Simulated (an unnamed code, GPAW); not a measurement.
# Screening of a field by 2H-NbSSe under Y2NS2 MXene, AA, part 3 of 3

Wanted: the out-of-plane polarisability of 2H-NbSSe under Y2NS2 MXene, AA.

GPAW 26.7.0 and the unnamed code; unnamed-code plane waves; layer without images along its normal, relaxation of atoms and in-plane cell, with D3(BJ) dispersion (the session's first sound run).

So far. Step 8 (Field on): The dipole is now -0.0151 e Å, against -0.093 in the run without a field.

## Step 9: Field on

Level of this step: GPAW, PAW setups; slab in vacuum (GPAW).

run.py

```python
import json
import numpy as np
from ase import Atoms
from gpaw import GPAW, PW
from gpaw.external import ConstantElectricField

slab = Atoms(
    ['Se', 'Nb', 'S', 'S', 'Y', 'N', 'Y', 'S'],
    positions=[
        [0.00000, 2.08569, 7.00000],
        [0.00000, -0.00000, 8.63638],
        [-0.00000, 2.08569, 9.96426],
        [-0.00000, 2.08569, 12.08141],
        [1.80626, 1.04285, 13.85375],
        [-0.00000, -0.00000, 14.94895],
        [-0.00000, 2.08569, 16.63232],
        [1.80626, 1.04285, 18.09443]],
    cell=[[3.61252, 0.0, 0.0], [-1.80626, 3.12854, 0.0], [0.0, 0.0, 25.0944]],
    pbc=[True, True, False])

slab.calc = GPAW(mode=PW(500), xc='PBE', kpts={'size': (9, 9, 1), 'gamma': True},
                 occupations={'name': 'fermi-dirac', 'width': 0.05}, nbands='160%',
                 convergence={'density': 1e-05}, maxiter=200,
                 poissonsolver={'dipolelayer': 'xy'},
                 external=ConstantElectricField(0.2, [0, 0, 1]),
                 symmetry={'tolerance': 1e-3}, txt='slab.txt')
result = {}
energy = slab.get_potential_energy()
fermi = slab.calc.get_fermi_level()
v = slab.calc.get_electrostatic_potential().mean((0, 1)) - fermi
n = slab.calc.get_pseudo_density().mean((0, 1))
L = slab.cell[2, 2]
z = np.arange(len(v)) * L / len(v)
low, high = slab.positions[:, 2].min(), slab.positions[:, 2].max()
below, above = np.interp([low - 4.8, high + 4.8], z, v)
slopes = [np.interp(x, z, np.gradient(v, z)) for x in (low - 4.8, high + 4.8)]
eps = np.array([[slab.calc.get_eigenvalues(k, s) for k in range(len(slab.calc.get_ibz_k_points()))]
                for s in range(slab.calc.get_number_of_spins())]) - fermi
top, bottom = eps[eps < 0].max(), eps[eps > 0].min()
dipole = slab.get_dipole_moment()[2]
print(f'energy {energy:.4f} eV, Fermi level {fermi:.4f} eV, dipole {dipole:.5f} e A')
print(f'potential 4.8 A off the faces, from the Fermi level: lower {below:.4f} eV, upper {above:.4f} eV')
print(f'slope of the potential there: lower {slopes[0]:.5f}, upper {slopes[1]:.5f} eV/A')
print(f'nearest levels on the mesh: {top:.4f} and {bottom:.4f} eV')
print('magnetic moment', round(slab.get_magnetic_moment(), 3))
result.update(energy=energy, fermi=fermi, dipole=dipole, below=below, above=above, slopes=slopes, edges=[top, bottom],
              z=z.tolist(), v=v.tolist(), n=n.tolist(), positions=slab.positions.tolist(),
              forces=slab.get_forces(apply_constraint=False).tolist(), moments=slab.get_magnetic_moments().tolist())
json.dump(result, open('result.json', 'w'))
```

Run with:

```console
OMP_NUM_THREADS=1 OPENBLAS_NUM_THREADS=1 python run.py
```

The program printed:

```text
energy -53.1196 eV, Fermi level 1.3861 eV, dipole 0.06296 e A
potential 4.8 A off the faces, from the Fermi level: lower 6.4424 eV, upper 5.4339 eV
slope of the potential there: lower -0.00024, upper 0.00035 eV/A
nearest levels on the mesh: -0.3006 and 0.3089 eV
magnetic moment 0.0
```

The electrostatic potential energy of an electron (without an applied field's), less the Fermi level, planar mean oscillates, so the rows of the table below give means over windows of 1.72 Å about each position, cut where the curve ends. Its maxima inside the range that stand out by 2 % of the span (Å: eV): 1.5: 6.44, 7.7: -3.76, 9.4: -7.82, 11.1: 1.78, 12.8: -3.27, 14.6: -7.67, 15.5: -1.80, 17.5: -5.95. Its minima: 7.0: -15.2, 8.6: -16.7, 9.9: -14.9, 12.1: -13.7, 13.8: -17.6, 14.9: -9.70, 16.6: -17.5, 18.0: -13.8.

The electrostatic potential energy of an electron (without an applied field's), less the Fermi level, planar mean by z; means over each step:

| z (Å) | electrostatic potential energy of an electron (without an applied field's), less the Fermi level, planar mean (eV) |
| --- | --- |
| 0.86 | 6.39 |
| 2.58 | 6.44 |
| 4.30 | 6.40 |
| 6.02 | 1.16 |
| 7.74 | -9.63 |
| 9.46 | -11.8 |
| 11.18 | -2.64 |
| 12.90 | -8.62 |
| 14.62 | -9.79 |
| 16.34 | -10.2 |
| 18.06 | -6.98 |
| 19.78 | 4.92 |
| 21.50 | 5.43 |
| 23.22 | 5.43 |
| 24.94 | 5.49 |

The dipole is now 0.0630 e Å, against -0.093 in the run without a field.

## Step 10: Field on

Changes to run.py since step 9:

```diff
@@ -24,3 +24,3 @@
                  poissonsolver={'dipolelayer': 'xy'},
-                 external=ConstantElectricField(0.2, [0, 0, 1]),
+                 external=ConstantElectricField(0.3, [0, 0, 1]),
                  symmetry={'tolerance': 1e-3}, txt='slab.txt')
```

The program printed:

```text
energy -53.1298 eV, Fermi level 1.3602 eV, dipole 0.14113 e A
potential 4.8 A off the faces, from the Fermi level: lower 7.1021 eV, upper 4.8421 eV
slope of the potential there: lower -0.00026, upper 0.00039 eV/A
nearest levels on the mesh: -0.3050 and 0.3134 eV
magnetic moment 0.0
```

The dipole is now 0.141 e Å, against -0.093 in the run without a field.

## Step 11: The series

The members are put on one axis.

This step: induced dipole against applied field (GPAW 26.7.0).

Table of dipole along the normal by field:

| field (V/Å) | dipole along the normal (e·Å) |
| --- | --- |
| -0.200 | -0.249 |
| -0.100 | -0.171 |
| -0.050 | -0.132 |
| 0.000 | -0.0929 |
| 0.050 | -0.0542 |
| 0.100 | -0.0151 |
| 0.200 | 0.0630 |
| 0.300 | 0.141 |

## Step 12: A changed run

One more run, with changed settings.

This step: GPAW, PAW setups; slab in vacuum (GPAW 26.7.0).

Changes to run.py since step 10:

```diff
@@ -22,5 +22,5 @@
                  occupations={'name': 'fermi-dirac', 'width': 0.05}, nbands='160%',
-                 convergence={'density': 1e-05}, maxiter=200,
+                 convergence={'density': 1e-05}, maxiter=75,
                  poissonsolver={'dipolelayer': 'xy'},
-                 external=ConstantElectricField(0.3, [0, 0, 1]),
+                 external=ConstantElectricField(3.0, [0, 0, 1]),
                  symmetry={'tolerance': 1e-3}, txt='slab.txt')
```

The program printed:

```text
energy -56.9272 eV, Fermi level -0.6157 eV, dipole 2.94468 e A
potential 4.8 A off the faces, from the Fermi level: lower 33.4418 eV, upper -11.7361 eV
slope of the potential there: lower -1.90931, upper 0.04834 eV/A
nearest levels on the mesh: -0.0095 and 0.2908 eV
magnetic moment 0.0
```

The run finished. A setting was moved off its sound value on purpose, so it serves as a test and not as the result.

The fault put into the input: a field far too strong (field = 3.0).

The two runs compared:

| quantity | this run | sound run | difference |
| --- | --- | --- | --- |
| dipole along the normal (e·Å) | 2.9447 | -0.092932 | 3.04 |

The dipole along the normal changes sign: 2.94 e·Å against -0.0929 e·Å.

## Step 13: What came out

```yaml
work_function_upper_and_lower_face_fermi_level_placed_in_the_gap_by_the_smearing: 6.616 and 5.125 eV
ionisation_energy_from_the_upper_face_highest_filled_level_on_the_mesh: 6.91 eV
electron_affinity_from_the_upper_face_lowest_empty_kohn_sham_level_on_the_mesh: 6.32 eV
dipole_along_the_normal: -0.0929 e Å
induced_dipole_per_field: 0.780 e Å per V/Å
out_of_plane_polarisability_per_area_alpha_eps_0_a: 12.5 Å
```

What this shows: The field induces 0.780 e Å per V/Å, a polarisable thickness α/(ε0 A) of 12.5 Å beside 11.1 Å between the outermost nuclei. A perfect conductor would give the distance between its two image planes; a dielectric of thickness t gives t(1 - 1/ε). The two faces differ by 1.5 eV, the step that the slab's dipole makes (e p/(ε0 A) gives 1.5 eV), so the dipole layer is needed. The levels nearest the Fermi level on the mesh lie 0.587 eV apart, so the slab is gapped there: the smearing puts the Fermi level inside the gap, and from either face the ionisation energy is the work function plus 0.29 eV. Both are Kohn-Sham levels on the mesh, and semilocal gaps are too small, so the affinity tends to come out too large and the ionisation energy too small. The induced dipole is linear in the field over this range. The starting lattice was a guess from atomic radii; the relaxation moved it by 6 %. The layers' spacing was relaxed with a D3(BJ) dispersion term, which the later single points do not need. The two layers were forced onto one 1×1 cell, so each is strained from its own lattice constant, in some pairs by much; the numbers describe this forced stack. The layer's cell and atoms come from the relaxation; spin-orbit coupling and temperature are left out.

[Logs are printed without paths, hosts, clocks, repeated set-up lines and the standing remarks that a program may print on its own settings, such as how far it seeks lower states.]

[Hosts, paths, dates, database ids (printed as entryN), source tags and the programs' standing remarks are cut or masked in the printed files.]
